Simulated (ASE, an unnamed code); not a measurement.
# Twisted Janus MoSSe bilayer, 38.21° (42 atoms): cost and accuracy of settings

Aim: see how far forces, energy and gap of twisted Janus MoSSe bilayer, 38.21° (42 atoms) move when the settings change, and what each change costs. A setting counts as converged where the r.m.s. difference of forces stays under 1 % of the r.m.s. force.

Calculated with the unnamed code; Kohn-Sham DFT, PBE+D3(BJ), PAW (set soft_2), plane waves.

**1. Starting point**

The cell holds 42 atoms: 14 Mo, 14 S and 14 Se. Cell: a = 8.519 Å, b = 8.519 Å, c = 23.690 Å, α = 90.0°, β = 90.0°, γ = 120.0°. It derives from MoSeS (Janus MoSSe). Janus MoSSe (a = 3.22 Å) under Janus MoSSe (a = 3.22 Å), bilayer, commensurate cell of 7 unit cells a layer, twist 38.21 deg; facing planes 3.23 Å apart; 14 Å of vacuum; layers as built, displaced by a Gaussian of 0.01 Å. Regions: layer 1, 21 atoms (7 Mo, 7 S and 7 Se); layer 2, 21 atoms (7 Mo, 7 S and 7 Se). Vacuum lies along c.

Before any run, some limits are plain. Beside vacuum, support functions can miss their usual error bounds without a warning. Sampling is at Γ alone, for a cell whose shortest periodic width is 7 Å.

**2. Plane-wave single point**

This run is the reference for what follows, at a cutoff of 420 eV.

File input.yaml:

```yaml
crystal:
  lattice:
    - [8.5193, 0.0, 0.0]
    - [-4.25965, 7.37793, 0.0]
    - [0.0, 0.0, 23.69]
  atoms:
    - { symbol: Mo, position: [0.18883, 0.23757, 0.36694] }
    - { symbol: S, position: [0.23622, 0.0458, 0.43194] }
    - { symbol: Se, position: [0.2383, 0.04949, 0.29615] }
    - { symbol: Mo, position: [0.33419, 0.66796, 0.36736] }
    - { symbol: S, position: [0.38318, 0.47858, 0.43138] }
    - { symbol: Se, position: [0.38026, 0.47647, 0.29591] }
    - { symbol: Mo, position: [0.4772, 0.09571, 0.36736] }
    - { symbol: S, position: [0.52383, 0.90711, 0.43156] }
    - { symbol: Se, position: [0.52386, 0.90512, 0.2959] }
    - { symbol: Mo, position: [0.6196, 0.52406, 0.36705] }
    - { symbol: S, position: [0.66609, 0.33308, 0.43154] }
    - { symbol: Se, position: [0.66519, 0.3355, 0.29479] }
    - { symbol: Mo, position: [0.76237, 0.95294, 0.36788] }
    - { symbol: S, position: [0.8092, 0.75932, 0.43212] }
    - { symbol: Se, position: [0.80826, 0.76239, 0.29532] }
    - { symbol: Mo, position: [0.90699, 0.38228, 0.36641] }
    - { symbol: S, position: [0.95075, 0.18819, 0.43185] }
    - { symbol: Se, position: [0.9514, 0.19146, 0.29547] }
    - { symbol: Mo, position: [0.048, 0.81103, 0.36696] }
    - { symbol: S, position: [0.09094, 0.61624, 0.43234] }
    - { symbol: Se, position: [0.09492, 0.61876, 0.29577] }
    - { symbol: Mo, position: [0.61615, 0.09421, 0.63999] }
    - { symbol: S, position: [0.66551, 0.3337, 0.70423] }
    - { symbol: Se, position: [0.66571, 0.33139, 0.56735] }
    - { symbol: Mo, position: [0.47562, 0.37955, 0.64042] }
    - { symbol: S, position: [0.52566, 0.62028, 0.70449] }
    - { symbol: Se, position: [0.52327, 0.61849, 0.56785] }
    - { symbol: Mo, position: [0.19, 0.95234, 0.64003] }
    - { symbol: S, position: [0.23837, 0.19233, 0.7048] }
    - { symbol: Se, position: [0.23723, 0.18898, 0.56841] }
    - { symbol: Mo, position: [0.33386, 0.66627, 0.64036] }
    - { symbol: S, position: [0.38222, 0.90612, 0.70565] }
    - { symbol: Se, position: [0.3812, 0.90653, 0.56836] }
    - { symbol: Mo, position: [0.04698, 0.23853, 0.64063] }
    - { symbol: S, position: [0.09293, 0.47476, 0.70378] }
    - { symbol: Se, position: [0.09392, 0.47484, 0.56837] }
    - { symbol: Mo, position: [0.76362, 0.81192, 0.63981] }
    - { symbol: S, position: [0.80985, 0.04862, 0.7043] }
    - { symbol: Se, position: [0.8086, 0.04613, 0.5687] }
    - { symbol: Mo, position: [0.90326, 0.52535, 0.64017] }
    - { symbol: S, position: [0.95352, 0.76474, 0.70452] }
    - { symbol: Se, position: [0.95267, 0.76207, 0.56727] }
kpoints:
  mp_grid: { grid: [1, 1, 1] }
hamiltonian:
  xc: pbe
  dispersion: d3bj
scf:
  occupations: { method: fixed }
output:
  forces: true
  populations: true
  dos:
    method: { smearing: { sigma: 0.08 } }
    de: 0.1
    projected:
      site_lists:
        Mo: [Mo]
        S: [S]
        Se: [Se]
        layer_1: [0, 1, 2, 3, 4, 5, 6, 7, 8, 9, 10, 11, 12, 13, 14, 15, 16, 17, 18, 19, 20]
        layer_2: [21, 22, 23, 24, 25, 26, 27, 28, 29, 30, 31, 32, 33, 34, 35, 36, 37, 38, 39, 40, 41]
  eigenvalues: true
  write_density: true
  write_potential: true
  volumetric_format: npy
```

Run with:

```bash
$ dft run input.yaml --threads 8 --pin off --max-ram 15872MiB --backend cpu --events-out ev --progress --plain --runs-dir out
```

Numbers of over 12 decimals in the logs are rounded to 6 here.

What it wrote:

```text
Engine: dft, x86_64-unknown-linux-gnu
Pseudopotentials: kind: paw
Pseudopotential: Mo, paw, valence charge 14, recommended cutoff 420 eV (normal), Mo.paw
Pseudopotential: S, paw, valence charge 6, recommended cutoff 420 eV (normal), S.paw
Pseudopotential: Se, paw, valence charge 16, recommended cutoff 420 eV (normal), Se.paw
[... 5 lines on functional and potentials left out ...]
Crystal: 42 atoms, lattice volume = 1489.030 Å³
Basis set: ecut = 420 eV, 29173 PW (Γ), exchange–correlation on 120×120×320 points (8 copies of the dense FFT grid, shifted against one another)
Bands: 303, of which v1, the nominal top of the filled ones, is band 252 counted from 1 (251 counted from 0)
Symmetry: 1 space group operations
Space group: P1 (ITA 1), of the structure as read, at distance tolerance 1.1e-4 Å
k-points: 1
[... 7 lines on functional and potentials left out ...]
Initial density: superposition of atomic densities (neutral atoms: chi_scale 0, normalization atom), corrected by the library's trained network
Initial wavefunctions: pseudopotential atomic-orbital guess
Functional: x = pbe(κ = 0.804, μ = 0.219515), c = pbe(β = 0.066725)
SCF iter   1: F=—  HF=-158630.180431 eV  |F-HF|=—  |Δ(HF+E_count)|=         —  Δρ=4.63e-3  dr2=7.98e-1  ethr=1.77e-3  ⟨swp⟩=5.0  Hψ=995  notcnv=0  defer=45
preconditioner: auto → Resta (q_TF=auto, 2.278 Å⁻¹)  ε∞=4.8  [insulator: Δε(μ)=1.386 eV  Ē_g=7.851 eV  n_scr=286 (ndim 8)  ℏωp=15.3 eV  f_vac=0.460  ε∞_Penn≈4.8  vacuum switching on, ρ_ref=4.5e-3 e/Å³]
SCF iter   2: F=—  HF=-158630.182321 eV  |F-HF|=—  |Δ(HF+E_count)|=   1.89e-3  Δρ=2.72e-3  dr2=2.12e-1  ethr=1.58e-4  ⟨swp⟩=3.0  Hψ=404  notcnv=0  defer=48
SCF iter   3: F=—  HF=-158630.178420 eV  |F-HF|=—  |Δ(HF+E_count)|=   3.90e-3  Δρ=1.59e-3  dr2=5.06e-2  ethr=4.21e-5  ⟨swp⟩=4.0  Hψ=365  notcnv=0  defer=49
SCF iter   4: F=—  HF=-158630.183483 eV  |F-HF|=—  |Δ(HF+E_count)|=   5.06e-3  Δρ=8.86e-4  dr2=2.70e-2  ethr=1.00e-5  ⟨swp⟩=5.0  Hψ=369  notcnv=0  defer=49
SCF iter   5: F=—  HF=-158630.181279 eV  |F-HF|=—  |Δ(HF+E_count)|=   2.20e-3  Δρ=2.60e-4  dr2=2.96e-3  ethr=5.36e-6  ⟨swp⟩=3.0  Hψ=420  notcnv=0  defer=49
SCF iter   6: F=—  HF=-158630.180955 eV  |F-HF|=—  |Δ(HF+E_count)|=   3.25e-4  Δρ=1.55e-4  dr2=8.60e-4  ethr=5.87e-7  ⟨swp⟩=3.0  Hψ=360  notcnv=0  defer=49
SCF iter   7: F=—  HF=-158630.180896 eV  |F-HF|=—  |Δ(HF+E_count)|=   5.88e-5  Δρ=7.35e-5  dr2=1.23e-4  ethr=1.71e-7  ⟨swp⟩=3.0  Hψ=356  notcnv=0  defer=49
SCF iter   8: F=—  HF=-158630.180910 eV  |F-HF|=—  |Δ(HF+E_count)|=   1.43e-5  Δρ=2.63e-5  dr2=1.60e-5  ethr=2.44e-8  ⟨swp⟩=3.0  Hψ=385  notcnv=0  defer=49
SCF iter   9: F=—  HF=-158630.179864 eV  |F-HF|=—  |Δ(HF+E_count)|=   1.05e-3  Δρ=1.92e-5  dr2=1.53e-5  ethr=3.17e-9  ⟨swp⟩=2.0  Hψ=427  notcnv=0  defer=46
SCF iter  10: F=—  HF=-158630.179864 eV  |F-HF|=—  |Δ(HF+E_count)|=   1.11e-7  Δρ=8.74e-6  dr2=2.35e-6  ethr=3.03e-9  ⟨swp⟩=2.0  Hψ=356  notcnv=0  defer=46
SCF iter  11: F=—  HF=-158630.179865 eV  |F-HF|=—  |Δ(HF+E_count)|=   5.93e-7  Δρ=4.23e-6  dr2=4.08e-7  ethr=4.67e-10  ⟨swp⟩=2.0  Hψ=356  notcnv=0  defer=46
SCF iter  12: F=—  HF=-158630.179865 eV  |F-HF|=—  |Δ(HF+E_count)|=   4.70e-7  Δρ=2.11e-6  dr2=1.28e-7  ethr=1.98e-11  ⟨swp⟩=21.0  Hψ=2705  notcnv=0
SCF iter  13: F=-158630.179866 eV  HF=-158630.179866 eV  |F-HF|=7.51e-9  |Δ(HF+E_count)|=   8.98e-8  Δρ=1.14e-6  dr2=4.01e-8  ethr=1.98e-11  ⟨swp⟩=9.0  Hψ=1903  notcnv=0
SCF 1 converged in 13 iterations: F = -158630.179866 eV  dr2 = 4.01e-8
  greatest PAW one-centre occupation: 1.000 electrons in one spin orbital (limit 2), on the Se atom at site 38 (counted from 0), in its partial waves of l = 2
WARN: The output density's exchange-correlation potential varies sharply where the density is thin. Do not read a vacuum level from v_tot or v_xc, or from such a field of the output density. On a cell that repeats whose density bears no net charge and no dipole along the vacuum's axis use v_es (v_loc + v_h of the components); [...]
SCF converged after 13 iterations
Free energy (F): -158630.179866 eV
Harris-Foulkes:  -158630.179866 eV  (|F-HF|=7.51e-9)
Internal energy: -158630.179866 eV  (E = F + TS)
E sigma→0 (E₀):  -158630.179866 eV
Fermi energy:    3.788546 eV
--- Per-component energies (eV) ---
  E_band       = -10820.034155
  E_kinetic    = 9353.356118
  E_local      = -409935.369093  (includes V_loc(G=0)·N_el)
  E_nonlocal   = -5940.902624
  E_hartree    = 200273.005114
  E_xc         = -5402.373294
  E_vxc        = -5825.385011  (∫ρ·V_xc dr)
  E_paw        = -79979.158148  (= ΣΔE_a)
  E_vpaw       = 982.284038  (= ΣTr[D̂ρ^β])
  E_aug_tail   = -0.007832  (compensation charges beyond the density's cutoff)
  E_ewald      = 133017.423150
  E_disp       = -16.153257  (pairwise vdW)
  E_smearing   = -0.000000  (= −TS)
  E_closure    = 0.000000  (closes the sum)
  Σ components = -158630.179866   (vs F -158630.179866, Δ=0.00e0)
--- Forces (eV/Å), atoms counted from 1 ---
  atom   1  Mo     0.14533168     0.15348339     0.51088908
  atom   2  S      0.07951189     0.15344225    -0.03665390
  atom   3  Se     0.10498922    -0.07507732    -0.40655599
  atom   4  Mo    -0.29536893    -0.06266802     0.33938557
  atom   5  S     -0.14003515    -0.29375006     0.06289814
  atom   6  Se     0.01498927     0.02934421    -0.28739877
  atom   7  Mo    -0.30454766     0.13669010    -0.02790916
  atom   8  S      0.16537263    -0.16299518     0.22340787
  atom   9  Se     0.07886106     0.04925412    -0.24037457
  atom  10  Mo    -0.08771563     0.03870842     0.14138362
  atom  11  S      0.19683920     0.09881674    -0.26883389
  atom  12  Se     0.26116626    -0.14569128    -0.03904074
  atom  13  Mo    -0.06580486    -0.15329324    -0.22857233
  atom  14  S     -0.09133362     0.20771377    -0.05825004
[...]
atom  41  S     -0.02691554    -0.10649021     0.10031071
  atom  42  Se     0.01399382     0.06074460     0.08996537
  max |Σ_I F_I| component: 1.59e-4 eV/Å
--- Band table (eV) ---
  k-point 0: bands = ["-57.7068", "-57.6826", "-57.6819", "-57.6801", [... 287 levels ...], "6.7982", "6.8187", "6.8416", "6.8931", "6.9055", "7.2956", "7.3260", "7.3328", "7.3571", "7.3754", "7.4025", "7.9111"]
--- Löwdin populations: 42 sites ---
  site symbol       q [e]
     0     Mo     13.7250
     1      S      6.0754
     2     Se     16.0195
[...]
41     Se     16.0323
  spilling = 0.005078 (of n_electrons = 504.000000)
```

The job ended after 16 s (8 threads of AMD EPYC 7R43, shared host; peak memory 1.8 GiB; 100 s of CPU time).

The program notes that the exchange-correlation potential is rough where the density is thin.

The run gave:

| Property | Result |
| --- | --- |
| free energy | -158630.1799 eV |
| free energy per atom | -3776.9090 eV/atom |
| SCF cycles | 13 |
| r.m.s. force component | 0.2085 eV/Å |
| longest force | 0.8927 eV/Å |
| Fermi energy | 3.789 eV |
| gap (highest filled to lowest empty level) | 1.187 eV |
| spilling of the projection | 0.005078 |

The r.m.s. force component of 0.21 eV/Å sets the scale for the differences below.

**3. Charge -1 (smearing 0.025 eV, spin polarised)**

One electron is added with the atoms held, which probes the frontier levels; spin is allowed. Besides, the occupations change to fermi-dirac smearing of 0.025 eV.

input.yaml, the sections that differ from step 2:

```yaml
total_charge: -1
scf:
  occupations: { method: fermi_dirac, width: 0.025 }
  lower_state_search: "off"
output:
  forces: true
  populations: intrinsic
  dos:
    method: { smearing: { sigma: 0.1 } }
    de: 0.1
    projected:
      site_lists:
        Mo: [Mo]
        S: [S]
        Se: [Se]
        layer_1: [0, 1, 2, 3, 4, 5, 6, 7, 8, 9, 10, 11, 12, 13, 14, 15, 16, 17, 18, 19, 20]
        layer_2: [21, 22, 23, 24, 25, 26, 27, 28, 29, 30, 31, 32, 33, 34, 35, 36, 37, 38, 39, 40, 41]
  eigenvalues: true
  write_density: true
  write_potential: true
  volumetric_format: npy
magnetization:
  spin_polarized: true
# crystal, kpoints, hamiltonian: as in step 2
```

What it wrote:

```text
band count auto-derived: 323 (N_el = 505.0; filled up to band 253; 303 by the electrons, moments and atoms)
[...]
Crystal: 42 atoms, lattice volume = 1489.030 Å³
Basis set: ecut = 420 eV, 29173 PW (Γ), exchange–correlation on 120×120×320 points (8 copies of the dense FFT grid, shifted against one another)
Bands: 323, of which v1, the nominal top of the filled ones, is band 253 counted from 1 (252 counted from 0)
Symmetry: 1 space group operations
[...]
k-points: 1
[...]
SCF iter   1: F=—  HF=-158646.023629 eV  |F-HF|=—  |Δ(HF+E_count)|=         —  Δρ=3.07e-2 (↑3.07e-2 ↓3.07e-2)  dr2=1.10e2  dr2_m=0.00e0  M=0.000 μB ∫|m|=0.000 μB  β_m=0.30  ethr=3.10e-3  ⟨swp⟩=7.0  Hψ=1217  notcnv=0  defer=20
[...]
spin=Collinear: Resta preconditioning applied to the charge; magnetization (m = ρ↑ − ρ↓) channel mixes plain (no charge-response kernel on spin).
SCF iter   2: F=—  HF=-158627.503948 eV  |F-HF|=—  |Δ(HF+E_count)|=    1.85e1  Δρ=1.21e-2 (↑1.21e-2 ↓1.21e-2)  dr2=1.05e1  dr2_m=0.00e0  M=0.000 μB ∫|m|=0.000 μB  β_m=0.34  ethr=3.10e-3  ⟨swp⟩=3.0  Hψ=574  notcnv=0  defer=51
SCF iter   3: F=—  HF=-158625.582871 eV  |F-HF|=—  |Δ(HF+E_count)|=    1.92e0  Δρ=7.24e-3 (↑7.24e-3 ↓7.24e-3)  dr2=3.78e0  dr2_m=0.00e0  M=0.000 μB ∫|m|=0.000 μB  β_m=0.50  ethr=2.07e-3  ⟨swp⟩=3.0  Hψ=452  notcnv=0  defer=45
[...]
SCF iter  23: F=—  HF=-158624.825325 eV  |F-HF|=—  |Δ(HF+E_count)|=   9.02e-8  Δρ=9.28e-7 (↑9.28e-7 ↓9.28e-7)  dr2=1.34e-7  dr2_m=0.00e0  M=0.000 μB ∫|m|=0.000 μB  β_m=0.34  ethr=1.83e-10  ⟨swp⟩=2.0  Hψ=350  notcnv=0  defer=47
SCF iter  24: F=-158624.825325 eV  HF=-158624.825325 eV  |F-HF|=5.47e-9  |Δ(HF+E_count)|=   3.65e-8  Δρ=4.30e-7 (↑4.30e-7 ↓4.30e-7)  dr2=2.24e-8  dr2_m=0.00e0  M=0.000 μB ∫|m|=0.000 μB  ethr=1.98e-11  ⟨swp⟩=18.0  Hψ=2608  notcnv=0
SCF 1 converged in 24 iterations: F = -158624.825325 eV  dr2 = 2.24e-8
[...]
SCF converged after 24 iterations
Magnetization: 0.0000 μB (252.5000 up, 252.5000 down)
Absolute magnetization: 0.0000 μB (∫|ρ↑−ρ↓|)
[...]
Per-site moments (μB) at R_I (Å): [(0.0, 0.993619), (0.0, 0.987770), (0.0, 1.029821), (0.0, 0.989204), (0.0, 0.989052), (0.0, 1.036536), (0.0, 0.984039), (0.0, 0.984039), [...]
Free energy (F): -158624.825325 eV
[...]
Internal energy: -158624.741865 eV  (E = F + TS)
E sigma→0 (E₀):  -158624.783595 eV
Entropy (-TS):   -0.083460 eV (-1.987 meV/atom)
Fermi energy:    5.758151 eV
[...]
Σ components = -158624.825325   (vs F -158624.825325, Δ=0.00e0)
--- Forces (eV/Å), atoms counted from 1 ---
  atom   1  Mo     0.06370285     0.07752771     0.52616150
  atom   2  S      0.08237338     0.17356220     0.05540278
  atom   3  Se     0.10276762    -0.04900662    -0.51214729
  atom   4  Mo    -0.27635733     0.00413556     0.36680063
[...]
atom  42  Se    -0.00474612     0.06424577    -0.05610669
  max |Σ_I F_I| component: 1.30e-5 eV/Å
--- Band table (eV) ---
[...]
--- intrinsic populations: 42 sites ---
  site symbol       q [e]    m [muB]
     0     Mo     13.8179     0.0000
     1      S      6.1543     0.0000
     2     Se     16.1191     0.0000
[...]
41     Se     16.0841     0.0000
  spilling = 0.000000 (of n_electrons = 505.000000)
```

Wall time 26 s (8 threads); peak memory 2.8 GiB; 2.9 min of CPU time.

The program notes that spin was on with no starting moments.

Keys that differ from the reference: magnetization.spin_polarized = true, scf.lower_state_search = "off", scf.occupations.method = "fermi_dirac", scf.occupations.width = 0.025 and total_charge = -1.

Forces differ from the reference by 59 meV/Å r.m.s., 28 % of their size. It took 1.6 times the reference's time (shared host, so rough). The charged cell sits on a uniform background, and 12 levels, counted over both spins, are partly filled, with a moment of 0.00 μB; smearing, self-interaction or a start without moments can each leave the charge so.

Read from the output:

| Quantity | Value |
| --- | --- |
| free energy | -158624.8253 eV |
| free energy per atom | -3776.7816 eV/atom |
| SCF cycles | 24 |
| r.m.s. force component | 0.2159 eV/Å |
| longest force | 0.9039 eV/Å |
| Fermi energy | 5.758 eV |
| levels partly filled by over 2 per cent | 12 |

Length of the force by element:

```csv
element,coordination,atoms,mean length of the force (eV/Å),spread,least,most
Mo,all,14,0.418,0.181,0.201,0.904
S,all,14,0.274,0.103,0.0585,0.419
Se,all,14,0.329,0.135,0.0854,0.525
```

Intrinsic-atomic-orbital charges by element:

```csv
element,coordination,atoms,mean charge (e),spread,least,most
Mo,all,14,0.185,0.0031,0.182,0.194
S,all,14,-0.154,0.0074,-0.172,-0.141
Se,all,14,-0.102,0.0229,-0.134,-0.0739
```

By region:

```csv
region,atoms,mean length of the force (eV/Å),net charge (e)
layer 1,21,0.387,-0.64
layer 2,21,0.293,-0.36
```

Density of states as counts of states in windows of 1 eV (from the Fermi level), total and the larger projections:

```csv
from (eV),to (eV),total up,total down,layer 1,layer 2,Mo d,S p,Se p
-14,-13,10.1,10.1,8.2,11.9,3.0,0.3,0.1
-13,-8,0.0,0.0,0.0,0.0,0.0,0.0,0.0
-8,-7,1.9,1.9,2.3,1.5,1.1,1.1,1.1
-7,-6,21.0,21.0,22.9,18.7,12.9,13.1,13.5
-6,-5,16.0,16.0,14.4,17.3,7.0,10.9,10.1
-5,-4,15.5,15.5,14.9,15.9,12.5,11.2,6.4
-4,-3,22.6,22.6,23.1,21.2,10.8,14.5,17.5
-3,-2,18.7,18.7,17.3,19.8,21.0,7.0,8.3
-2,-1,2.1,2.1,1.8,2.4,2.4,1.3,0.4
-1,0,0.4,0.4,0.5,0.3,0.5,0.1,0.2
0,1,23.3,23.3,23.5,21.7,32.2,4.5,7.0
1,2,21.3,21.3,18.3,20.5,18.7,10.2,8.9
2,3,13.0,13.0,11.5,11.4,11.0,5.2,5.4
3,4,1.0,1.0,0.2,0.1,0.0,0.0,0.0
```

Between -26 and -14 eV lie 36 more states.

The stored curve holds about 253 of the 505 electrons; the rest, give or take the few that broadening carries across the Fermi level, lie in deeper levels below its range.

The levels nearest the highest filled one (over half full), pooled over k-points and spins:

```csv
level less the highest filled one (eV),occupation
-0.789,1
-0.789,1
-0.548,1
-0.548,1
0,1
0,1
1.40,0.138
1.40,0.138
1.41,0.117
1.41,0.117
1.42,0.087
1.42,0.087
```

Planar average of the electrostatic potential energy along the normal, with the Fermi level as zero, after a running mean with a triangular window 4 Å wide at its base:

```csv
height (Å),potential energy (eV)
0.0,1.93
0.7,1.91
1.3,1.95
2.1,2.06
2.7,2.18
3.4,2.39
4.0,2.53
4.7,2.20
5.3,1.06
6.1,-1.51
6.7,-4.34
7.4,-8.20
8.1,-11.25
8.7,-12.37
9.5,-10.79
10.1,-7.99
10.8,-3.53
11.4,-1.14
12.1,-0.73
12.7,-2.33
13.5,-5.96
14.1,-8.92
14.8,-11.66
15.4,-12.15
16.1,-9.88
16.9,-5.76
17.5,-2.03
18.2,1.28
18.8,2.73
19.5,3.11
20.1,2.90
20.9,2.58
21.5,2.37
22.2,2.16
22.8,2.03
23.5,1.94
```

Valence density in the ca plane at fractional y = 0.046, with atoms of S and Se within 0.2 Å of it. It is the smooth field of the valence electrons, not physical close to the nuclei.

Ten steps, logarithmic in the rise over the least value, from '0' (0 e/Å³) to '9' (30 e/Å³), each cell a mean:
```
11111111000000001111111110000000000000000000
11111111100000122211111122100000000000000000
12232222110001245421112233210000000000000000
22443221100001489731112322321000000000000000
12443211100002489731112322321000000000000000
11332110000001356521112333320000000000000000
11111110000000122222222222210000000000000000
11111111100000011123443211000000000000000000
11111111100000001125665210000000000000000000
11121111110000001125665211000000000000000000
12343211100000011123553211100000000000000000
23565311000000111112222111100000000000000000
24665311000000112111111111100000000000000000
13554211000000111111111111100000000000000000
22332222110000011111111111000000000000000000
22111233221000001111221110000000000000000000
42111232331000001112442111000000000000000000
42111321331000011123443211100000000000000000
32111233321000112222332221100000000000000000
21111222210000111111221111100000000000000000
11111111100000011111111111000000000000000000
00110000000000000000000000000000000000000000
00000000000000000000000000000000000000000000
```
Columns run along c (16.0 Å, from fractional 0.32 to 1.00 of the cell), rows up along a (8.5 Å). Atoms in or near the plane, at fractional coordinates: S at (0.43, 0.24), S at (0.70, 0.81), Se at (0.57, 0.81).

Electrostatic potential energy in the ca plane at fractional y = 0.046, with atoms of S and Se within 0.2 Å of it. With pseudopotentials it is smooth inside the atoms' cores, unlike the true potential.

Values in eV, 12 rows by 16 columns, each cell a mean:
```
  5   4   3   5   6   9   6   1   5   5   3   8   9   9   8   8
  3   0 -19  -3   4   8  -4 -11   0  -2 -26  -1   9   9   8   8
  6   1 -26  -5   7   9  -5  -8  -2  -5 -29  -4   9   9   8   8
  6   4  -1   4   7   9   3  -6  -8  -9  -5   6   9   9   8   8
  2   2   3   3   4   9   8   4 -26 -27   5   9   9   9   8   8
  4  -1 -23  -5   6   9   7   3 -20 -21   4   8   9   9   8   8
  7  -5 -34 -14   8   9   5   0   2   2   3   7   9   9   8   8
  1  -3 -19  -5   2   9   7   4   3   3   6   8   9   9   8   8
-10 -10   3 -16 -23   7   8   5 -13 -14   6   9   9   9   8   8
-10 -10   4 -17 -23   7   6   1 -14 -15   3   8   9   9   8   8
  0   0   4   2   2   9   6   3   2   2   5   8   9   9   8   8
  7   7   6   7   8   9   8   7   6   6   8   9   9   9   8   8
```
Columns run along c (16.0 Å, from fractional 0.27 to 0.94 of the cell; values clipped at the 3rd and 97th percentile), rows up along a (8.5 Å). Atoms in or near the plane, at fractional coordinates: S at (0.43, 0.24), Se at (0.30, 0.24), S at (0.70, 0.81), Se at (0.57, 0.81).

(Continued in part 2 of 3.)

[Logs are printed without paths, hosts, clocks, repeated set-up lines and the standing remarks that a program may print on its own settings, such as how far it seeks lower states.]

[Hosts, paths, dates, database ids (printed as entryN), source tags and the programs' standing remarks are cut or masked in the printed files.]
